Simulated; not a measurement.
# Lattice dynamics of CrTe2 monolayer (2H)

Aim: the vibrations of CrTe2 monolayer (2H), their spectra, and whether the structure is stable.

Method: DFT PBEsol, scalar-relativistic, plane waves, PAW; PAW set soft_1.

Most raw output is cut from this account.

### Step 1. The starting structure

The cell holds 3 atoms: 1 Cr and 2 Te. Cell: a = 3.430 Å, b = 3.430 Å, c = 20.000 Å, α = 90.0°, β = 90.0°, γ = 120.0°. It derives from CrTe2. Vacuum lies along c.

Structure file:

```cif
data_structure
_symmetry_space_group_name_H-M 'P 1'
_symmetry_Int_Tables_number 1
_cell_length_a 3.4300
_cell_length_b 3.4300
_cell_length_c 20.0000
_cell_angle_alpha 90.000
_cell_angle_beta 90.000
_cell_angle_gamma 120.000
_cell_volume 203.77
loop_
_atom_site_label
_atom_site_type_symbol
_atom_site_fract_x
_atom_site_fract_y
_atom_site_fract_z
_atom_site_occupancy
Cr1 Cr 0.33333 0.66667 0.50000 1
Te2 Te 0.66667 0.33333 0.59000 1
Te3 Te 0.66667 0.33333 0.41000 1
```

### Step 2. Rough relaxation

The start is far from rest, so a relaxation with loose tolerances brings it close first.

The program solves this slab on a cell height of its own, 31.0 Å, in place of the one typed.

input.yaml reads:

```yaml
crystal:
  lattice:
    - [3.43, 0.0, 0.0]
    - [-1.715, 2.97047, 0.0]
    - [0.0, 0.0, 20.0]
  atoms:
    - { symbol: Cr, position: [0.333333, 0.666667, 0.5] }
    - { symbol: Te, position: [0.666667, 0.333333, 0.59] }
    - { symbol: Te, position: [0.666667, 0.333333, 0.41] }
  periodic: [true, true, false]
kpoints:
  mp_grid: { grid: [6, 6, 1] }
hamiltonian:
  xc: pbesol
  pseudopotentials: { kind: paw, paw: { folder: soft_1 }, xc_functional: pbe }
scf:
  occupations: { method: gaussian, width: 0.1 }
output:
  forces: true
  stress: true
  eigenvalues: true
relax:
  adjacent_minimum: "off"
  f_tol: 0.05
  max_steps: 80
  cell: { stress_2d_tol: 0.02 }
```

The run is started by

```
$ dft run input.yaml --threads 8 --pin off --max-ram 16384MiB --backend cpu --events-out ev --progress --plain --runs-dir out
```

Run time: 8.1 s. Hardware: 8 threads of Arm Neoverse V1, shared host; peak memory 0.73 GiB.

Relaxation path:

```csv
step,energy less that of the first step (eV),largest force component (eV/Å),volume (Å³)
1,0.0000,1.1753,315.85
2,-0.0141,1.3761,314.66
3,-0.1307,0.1969,313.29
4,-0.1338,0.0279,312.93
5,-0.1338,0.0008,312.86
6*,-0.1337,0.0009,312.86
```

Relaxation steps marked * repeat the geometry before them on a plane-wave basis chosen anew for their cell, so energy and pressure can jump there.

Forces are held to the 12 operations that the run works with; a distortion that breaks them can't arise in this run.

```csv
cell as run,before,after,change
a (Å),3.430,3.414,-0.5 %
b (Å),3.430,3.414,-0.5 %
```

The atoms that moved most (Å, along periodic axes as changes of fractional coordinates times the final cell, across vacuum about the mean position):

```csv
atom,dx,dy,dz,length
Te2,0.000,0.000,-0.101,0.101
Te3,0.000,0.000,0.101,0.101
```

Final coordinates:

```xyz
3
Lattice="3.4137 0.0000 0.0000 -1.7069 2.9564 0.0000 0.0000 0.0000 31.0000" Properties=species:S:1:pos:R:3
Cr    0.0000    1.9709   10.0000
Te    1.7069    0.9855   11.6989
Te    1.7069    0.9855    8.3011
```

A gap read on the k-mesh alone can miss the band edges.

This step gave:

```yaml
gap_on_the_k_mesh: 0.5850 eV
direct_gap_on_mesh: 0.5850 eV
area_per_atom: 3.364 Å²
```

The relaxation ends with a largest force component of 8.9e-4 eV/Å.

### Step 3. Relaxation

Harmonic phonons are second derivatives at a point where the forces vanish, and they are wanted at zero stress, so atoms and cell are relaxed first.

input.yaml reads:

```yaml
crystal:
  lattice:
    - [3.4137254274, 0.0, 0.0]
    - [-1.7068627137, 2.9563729416, 0.0]
    - [0.0, 0.0, 31.0]
  atoms:
    - { symbol: Cr, position: [0.3333333333, 0.6666666667, 0.3225806452] }
    - { symbol: Te, position: [0.6666666667, 0.3333333333, 0.3773829965] }
    - { symbol: Te, position: [0.6666666667, 0.3333333333, 0.2677782938] }
  periodic: [true, true, false]
kpoints:
  mp_grid: { grid: [12, 12, 1] }
hamiltonian:
  xc: pbesol
  pseudopotentials: { kind: paw, paw: { folder: soft_1 }, xc_functional: pbe }
scf:
  occupations: { method: gaussian, width: 0.02 }
output:
  forces: true
  stress: true
  eigenvalues: true
  write_density: true
  write_potential: true
  elf: true
  volumetric_format: npy
relax:
  adjacent_minimum: "off"
  f_tol: 0.005
  max_steps: 80
  cell: { stress_2d_tol: 0.02 }
```

Run time: 8.6 s. Hardware: 8 threads; peak memory 0.87 GiB.

Little changed from the start: no atom moved by 0.005 Å and no cell edge by 0.1 %.

Numbers from this step:

- gap on the k-mesh: 0.5887 eV
- direct gap on mesh: 0.5887 eV

Electrostatic potential energy in the ac plane at fractional y = 0.333, with atoms of Te within 0.2 Å of it. With pseudopotentials it is smooth inside the atoms' cores, unlike the true potential.

Ten even steps from '_' (-30 eV) to '@' (0 eV), each cell a mean:
```
@@@@@@@@@@@@@@@@@@@@@@@@@@@@
@@@@@@@@@@@@@@@@@@@@@@@@@@@@
@@@@@@@@@@@@@@@@@@@@@@@@@@@@
@@@@@@@@@@@@@@@@@@@@@@@@@@@@
@@@@@@@@@@@@@@@@@@@@@@@@@@@@
@@@@@@@@@@@@@@@@@@@@@@@@@@@@
@@@@@@@@@@@@@@@@@@@@@@@@@@@@
@@@@@@@@@@@@@@@@@@@@@@@@@@@@
@@@@@@@@@@@@@@@@@@@@@@@@@@@@
@@@@@@@@@@@@@@@@@@@@@@@@@@@@
@@@@@@@@@@@@@@@@@@@@@@@@@@@@
@@@@@@@@@@@@@@@@@@@@@@@@@@@@
@@@@@@@@@@@@@@@@@@@@@@@@@@@@
@@@@@@@@@@@@@@@@@@@@@@@@@@@@
##%%@@%%%%++::..==++++--..==
##%%%%%%##**==--======----++
##############**++++++**####
##%%%%%%##==____++##**::__::
@@@@@@@@@@@@%%##********##%%
@@@@@@@@@@@@@@@@@@@@@@@@@@@@
@@@@@@@@@@@@@@@@@@@@@@@@@@@@
@@@@@@@@@@@@@@@@@@@@@@@@@@@@
@@@@@@@@@@@@@@@@@@@@@@@@@@@@
@@@@@@@@@@@@@@@@@@@@@@@@@@@@
```
Columns run along a (3.4 Å; values clipped at the 3rd and 97th percentile), rows up along c (31.0 Å). Atoms in or near the plane, at fractional coordinates: Te at (0.67, 0.38), Te at (0.67, 0.27).

ELF in the ac plane at fractional y = 0.333, with atoms of Te within 0.2 Å of it. It is the smooth field of the valence electrons, not physical close to the nuclei.

Ten even steps from '0' (0.00) to '9' (0.76), each cell a mean:
```
00000000000000
00000000000000
00000000000000
00000000000000
00000000000000
00000000000000
00000000000000
00000000000000
00000000000000
00000000000000
00000000000000
00000000000000
00000001111100
31002479999986
74236775333467
53234665433456
32112455444454
75346653111246
52014799999998
00000123444421
00000000000000
00000000000000
00000000000000
00000000000000
```
Columns run along a (3.4 Å), rows up along c (31.0 Å). Atoms in or near the plane, at fractional coordinates: Te at (0.67, 0.38), Te at (0.67, 0.27).

Valence density in the ac plane at fractional y = 0.333, with atoms of Te within 0.2 Å of it. It is the smooth field of the valence electrons, not physical close to the nuclei.

Values in e/Å³, 24 rows by 14 columns, each cell a mean:
```
 0  0  0  0  0  0  0  0  0  0  0  0  0  0
 0  0  0  0  0  0  0  0  0  0  0  0  0  0
 0  0  0  0  0  0  0  0  0  0  0  0  0  0
 0  0  0  0  0  0  0  0  0  0  0  0  0  0
 0  0  0  0  0  0  0  0  0  0  0  0  0  0
 0  0  0  0  0  0  0  0  0  0  0  0  0  0
 0  0  0  0  0  0  0  0  0  0  0  0  0  0
 0  0  0  0  0  0  0  0  0  0  0  0  0  0
 0  0  0  0  0  0  0  0  0  0  0  0  0  0
 0  0  0  0  0  0  0  0  0  0  0  0  0  0
 0  0  0  0  0  0  0  0  0  0  0  0  0  0
 0  0  0  0  0  0  0  0  0  0  0  0  0  0
 0  0  0  0  0  0  0  0  0  0  0  0  0  0
 0  0  0  0  0  0  0  0  0  0  0  0  0  0
 0  0  0  0  0  0  1  3  6  8  7  4  1  1
 0  0  0  0  0  0  1  1  3  4  3  2  1  0
 0  0  0  0  0  0  0  0  0  1  1  0  0  0
 0  0  0  0  0  0  1  4  8 11 10  5  2  1
 0  0  0  0  0  0  0  0  0  1  0  0  0  0
 0  0  0  0  0  0  0  0  0  0  0  0  0  0
 0  0  0  0  0  0  0  0  0  0  0  0  0  0
 0  0  0  0  0  0  0  0  0  0  0  0  0  0
 0  0  0  0  0  0  0  0  0  0  0  0  0  0
 0  0  0  0  0  0  0  0  0  0  0  0  0  0
```
Columns run along a (3.4 Å), rows up along c (31.0 Å). Atoms in or near the plane, at fractional coordinates: Te at (0.67, 0.38), Te at (0.67, 0.27).

### Step 4. Relaxing to small forces for the phonons

Phonons need a cell at rest on their own settings, so the relaxation is repeated with tight tolerances on forces and stress, using the mesh and the filling of the phonon run that follows.

Changes to input.yaml since step 3:

```diff
@@ -16,3 +16,3 @@
 scf:
-  occupations: { method: gaussian, width: 0.02 }
+  occupations: { method: fixed }
 output:
@@ -27,4 +27,4 @@
   adjacent_minimum: "off"
-  f_tol: 0.005
-  max_steps: 80
-  cell: { stress_2d_tol: 0.02 }
+  f_tol: 0.001
+  max_steps: 60
+  cell: { stress_2d_tol: 0.002 }
```

Wall time 16 s (8 threads); peak memory 0.87 GiB.

Little changed from the start: no atom moved by 0.005 Å and no cell edge by 0.1 %.

This step gave:

* gap on the k-mesh: 0.5877 eV
* direct gap on mesh: 0.5877 eV
* area per atom: 3.365 Å²

Electrostatic potential energy in the ac plane at fractional y = 0.333, with atoms of Te within 0.2 Å of it. With pseudopotentials it is smooth inside the atoms' cores, unlike the true potential.

Values in eV, 24 rows by 14 columns, each cell a mean:
```
  0   0   0   0   0   0   0   0   0   0   0   0   0   0
  0   0   0   0   0   0   0   0   0   0   0   0   0   0
  0   0   0   0   0   0   0   0   0   0   0   0   0   0
  0   0   0   0   0   0   0   0   0   0   0   0   0   0
  0   0   0   0   0   0   0   0   0   0   0   0   0   0
  0   0   0   0   0   0   0   0   0   0   0   0   0   0
  0   0   0   0   0   0   0   0   0   0   0   0   0   0
  0   0   0   0   0   0   0   0   0   0   0   0   0   0
  0   0   0   0   0   0   0   0   0   0   0   0   0   0
  0   0   0   0   0   0   0   0   0   0   0   0   0   0
  0   0   0   0   0   0   0   0   0   0   0   0   0   0
  0   0   0   0   0   0   0   0   0   0   0   0   0   0
  0   0   0   0   0   0   0   0   0   0   0   0   0   0
 -1  -1   0  -1  -1  -1  -1  -2  -2  -2  -2  -2  -2  -1
 -7  -4  -3  -3  -6 -13 -22 -24 -16 -14 -15 -21 -25 -18
 -7  -6  -6  -6  -7 -10 -16 -20 -18 -16 -17 -19 -18 -13
 -7  -8  -9  -9  -7  -7  -8 -11 -13 -13 -13 -11  -9  -7
 -9  -5  -3  -4  -7 -16 -28 -28 -14  -9 -11 -22 -30 -23
 -2  -1  -1  -1  -2  -3  -5  -9 -11 -12 -11 -10  -7  -4
  0   0   0   0   0   0   0   0   0   0   0   0   0   0
  0   0   0   0   0   0   0   0   0   0   0   0   0   0
  0   0   0   0   0   0   0   0   0   0   0   0   0   0
  0   0   0   0   0   0   0   0   0   0   0   0   0   0
  0   0   0   0   0   0   0   0   0   0   0   0   0   0
```
Columns run along a (3.4 Å; values clipped at the 3rd and 97th percentile), rows up along c (31.0 Å). Atoms in or near the plane, at fractional coordinates: Te at (0.67, 0.38), Te at (0.67, 0.27).

ELF in the ac plane at fractional y = 0.333, with atoms of Te within 0.2 Å of it. It is the smooth field of the valence electrons, not physical close to the nuclei.

Ten even steps from '0' (0.00) to '9' (0.76), each cell a mean:
```
00000000000000
00000000000000
00000000000000
00000000000000
00000000000000
00000000000000
00000000000000
00000000000000
00000000000000
00000000000000
00000000000000
00000000000000
00000001111100
31002479999986
74236775333467
53234665433456
32112455444454
75346653111246
52014799999998
00000123444421
00000000000000
00000000000000
00000000000000
00000000000000
```
Columns run along a (3.4 Å), rows up along c (31.0 Å). Atoms in or near the plane, at fractional coordinates: Te at (0.67, 0.38), Te at (0.67, 0.27).

Valence density in the ac plane at fractional y = 0.333, with atoms of Te within 0.2 Å of it. It is the smooth field of the valence electrons, not physical close to the nuclei.

Values in e/Å³, 24 rows by 14 columns, each cell a mean:
```
 0  0  0  0  0  0  0  0  0  0  0  0  0  0
 0  0  0  0  0  0  0  0  0  0  0  0  0  0
 0  0  0  0  0  0  0  0  0  0  0  0  0  0
 0  0  0  0  0  0  0  0  0  0  0  0  0  0
 0  0  0  0  0  0  0  0  0  0  0  0  0  0
 0  0  0  0  0  0  0  0  0  0  0  0  0  0
 0  0  0  0  0  0  0  0  0  0  0  0  0  0
 0  0  0  0  0  0  0  0  0  0  0  0  0  0
 0  0  0  0  0  0  0  0  0  0  0  0  0  0
 0  0  0  0  0  0  0  0  0  0  0  0  0  0
 0  0  0  0  0  0  0  0  0  0  0  0  0  0
 0  0  0  0  0  0  0  0  0  0  0  0  0  0
 0  0  0  0  0  0  0  0  0  0  0  0  0  0
 0  0  0  0  0  0  0  0  0  0  0  0  0  0
 0  0  0  0  0  0  1  3  6  8  7  4  1  1
 0  0  0  0  0  0  1  1  3  4  3  2  1  0
 0  0  0  0  0  0  0  0  0  1  1  0  0  0
 0  0  0  0  0  0  1  4  8 11 10  5  2  1
 0  0  0  0  0  0  0  0  0  1  0  0  0  0
 0  0  0  0  0  0  0  0  0  0  0  0  0  0
 0  0  0  0  0  0  0  0  0  0  0  0  0  0
 0  0  0  0  0  0  0  0  0  0  0  0  0  0
 0  0  0  0  0  0  0  0  0  0  0  0  0  0
 0  0  0  0  0  0  0  0  0  0  0  0  0  0
```
Columns run along a (3.4 Å), rows up along c (31.0 Å). Atoms in or near the plane, at fractional coordinates: Te at (0.67, 0.38), Te at (0.67, 0.27).

The largest force component left is 0.10 meV/Å, within the tolerances set.

### Step 5. Modes at Γ

The zone centre comes first: it holds the modes that light can see, as far as symmetry allows. The response to a homogeneous field gives the Born charges and the dielectric tensor, and its change with displacement the Raman tensors.

input.yaml, the sections that differ from step 4:

```yaml
crystal:
  lattice:
    - [3.4144139457, 0.0, 0.0]
    - [-1.7072069728, 2.956969216, 0.0]
    - [0.0, 0.0, 31.0]
  atoms:
    - { symbol: Cr, position: [0.3333333333, 0.6666666667, 0.3225806452] }
    - { symbol: Te, position: [0.6666666667, 0.3333333333, 0.3773638956] }
    - { symbol: Te, position: [0.6666666667, 0.3333333333, 0.2677973947] }
  periodic: [true, true, false]
output:
  eigenvalues: true
phonons:
  method: dfpt
  dielectric: true
  raman: true
# kpoints, hamiltonian, scf: as in step 4
# relax: removed
```

It took 13 min on 8 threads; peak memory 4.1 GiB.

This step gave:

- sum-rule residual before enforcement: 1.44e-4 eV/Å²
- miss of the charge sum rule: 0.002362 e
- estimated error of the dielectric tensor: 0.02577
- estimated error of the Born charges: 0.01849 e
- point group: -6m2
- highest optical mode at the zone centre (no LO-TO term): 346.1 cm⁻¹
- lowest optical zone-centre mode: 107.6 cm⁻¹
- largest Born charge (third of the trace): -2.860 e

Without the LO-TO term. Patterns of degenerate modes are one choice out of their space. The modes at Γ (shares of kinetic energy by element, %):

```csv
mode,frequency (cm⁻¹),symmetry,Cr %,Te %
1,0.0,acoustic,17,83
2,0.0,acoustic,17,83
3,0.0,acoustic,17,83
4,107.6,E'',0,100
5,107.6,E'',0,100
6,166.9,A1',0,100
7,275.3,E',83,17
8,275.3,E',83,17
9,346.1,A2'',83,17
```

Displacements in mode 5 (107.6 cm⁻¹), the largest set to 1:
```
Cr1  0.00  0.00  0.00
Te2 -0.61 -1.00  0.00
Te3  0.61  1.00  0.00
```

Displacements in mode 7 (275.3 cm⁻¹), the largest set to 1:
```
Cr1  0.00  1.00  0.00
Te2  0.00 -0.20  0.00
Te3  0.00 -0.20  0.00
```

High-frequency dielectric tensor, averaged over the cell of height 31.0 Å or as lengthened by the program, vacuum included. Tensor:

```csv
,x,y,z
x,6.724,0,0
y,0,6.724,0
z,0,0,1.199
```

Born charge (rows field, columns displacement) (e), principal values of the symmetric part by kind of site:

```csv
atom,atoms with these values,low,middle,high,mean
Cr1,1,-4.21,-4.21,-0.16,-2.86
Te2,2,0.08,2.11,2.11,1.43
```

In full for Cr1:

```
-4.21  0.00  0.00
 0.00 -4.21  0.00
 0.00  0.00 -0.16
```

Transverse modes. Infrared lines, with heights relative to the strongest:

```csv
position (cm⁻¹),label,relative intensity
108,E'',0.0
167,A1',0.0
275,E',100
346,A2'',0.1
```

Activity x (w_L - w)^4 (n + 1)/w, 532 nm, 300 K; the tensors are static ones, while 532 nm light lies above the computed direct gap, where resonance would change the heights. Lines of the Raman spectrum (strongest = 100):

```csv
position (cm⁻¹),label,relative intensity
108,E'',0.1
167,A1',100
275,E',16
346,A2'',0.0
```

Before it was imposed, the acoustic sum rule was missed by 1.4e-4 eV/Å² and the charge sum rule by 0.0024 e. Small misses are needed for a sound result but don't prove that mesh and cutoff are converged. The lowest optical mode is real, 108 cm⁻¹.

### Step 6. Phonons on a q mesh

Stability and thermal properties need the whole zone. Linear response on a 6×6×1 q mesh gives force constants as far as a supercell of that size would, and the tensors from the zone-centre run are typed in so that the long-range dipole term is interpolated apart.

input.yaml, the sections that differ from step 5:

```yaml
phonons:
  method: dfpt
  qmesh: [6, 6, 1]
  temperatures: { t_max: 1000, t_step: 50 }
  qpath:
    path:
      - [0.0, 0.0, 0.0]
      - [0.5, 0.0, 0.0]
      - [0.33333333, 0.33333333, 0.0]
      - [0.0, 0.0, 0.0]
    npoints: 10
  isolated: true
  non_analytic_term:
    high_frequency_dielectric_tensor: [[6.7238, 0.0, 0.0], [0.0, 6.7238, 0.0], [0.0, 0.0, 1.1989]]
    born_effective_charges:
      - { species: Cr, tensor: [[-4.2131, 0.0, 0.0], [0.0, -4.2131, 0.0], [0.0, 0.0, -0.1552]] }
      - { species: Te, tensor: [[2.1065, 0.0, 0.0], [0.0, 2.1065, 0.0], [0.0, 0.0, 0.0776]] }
      - { species: Te, tensor: [[2.1065, 0.0, 0.0], [0.0, 2.1065, 0.0], [0.0, 0.0, 0.0776]] }
    source: "zone-centre run at this cell"
# crystal, kpoints, hamiltonian, scf, output: as in step 5
```

Elapsed: 11 min, on 8 threads; peak memory 3.2 GiB; 88 min of CPU time.

Numbers from this step:

- sum-rule residual before enforcement: 5.02e-5 eV/Å²
- lowest frequency on the path: 0 cm⁻¹
- highest frequency on the path or at a solved wavevector: 346.1 cm⁻¹
- mean frequency: 170.4 cm⁻¹
- lowest mode on the q mesh (acoustic modes at Γ apart): 29.42 cm⁻¹
- zero-point energy per atom: 31.68 meV
- heat capacity at 300 K: 23.28 J/(mol atoms K)
- vibrational entropy at 300 K: 35.00 J/(mol atoms K)
- edges of the widest gap between branches, on path and mesh: 166.9, 252.4 cm⁻¹

Frequencies (cm⁻¹) solved at each irreducible wavevector; negative means imaginary. Frequencies by wavevector, by row:

```csv
q in reciprocal lattice units,star,mode 1,mode 2,mode 3,mode 4,mode 5,mode 6,mode 7,mode 8,mode 9
0 0 0,1,0,0,0,107.6,107.6,166.9,275.3,275.3,346.1
0 0.1667 0,6,29.4,42.2,71.5,112,126.5,159.8,276.6,289.7,335.5
0 0.3333 0,6,71.4,79.5,108.9,120.1,144.5,153,272.6,283.7,317.7
0 -0.5 0,3,81.2,105.8,107.5,123.7,145.5,159.7,268.4,281.7,307.9
0.1667 0.1667 0,6,64.3,73.4,95.3,121.5,140.3,152,267.7,292.2,322.1
0.1667 0.3333 0,12,79.8,98.8,102.5,132.2,144,153.5,258.3,294.6,307
0.3333 0.3333 0,2,56.4,108.5,119,136.1,144.4,145.3,252.4,300.7,301
```

[end of part 1 of 2]

[Logs are printed without paths, hosts, clocks, repeated set-up lines and the standing remarks that a program may print on its own settings, such as how far it seeks lower states.]

[Hosts, paths, dates, database ids (printed as entryN), source tags and the programs' standing remarks are cut or masked in the printed files.]
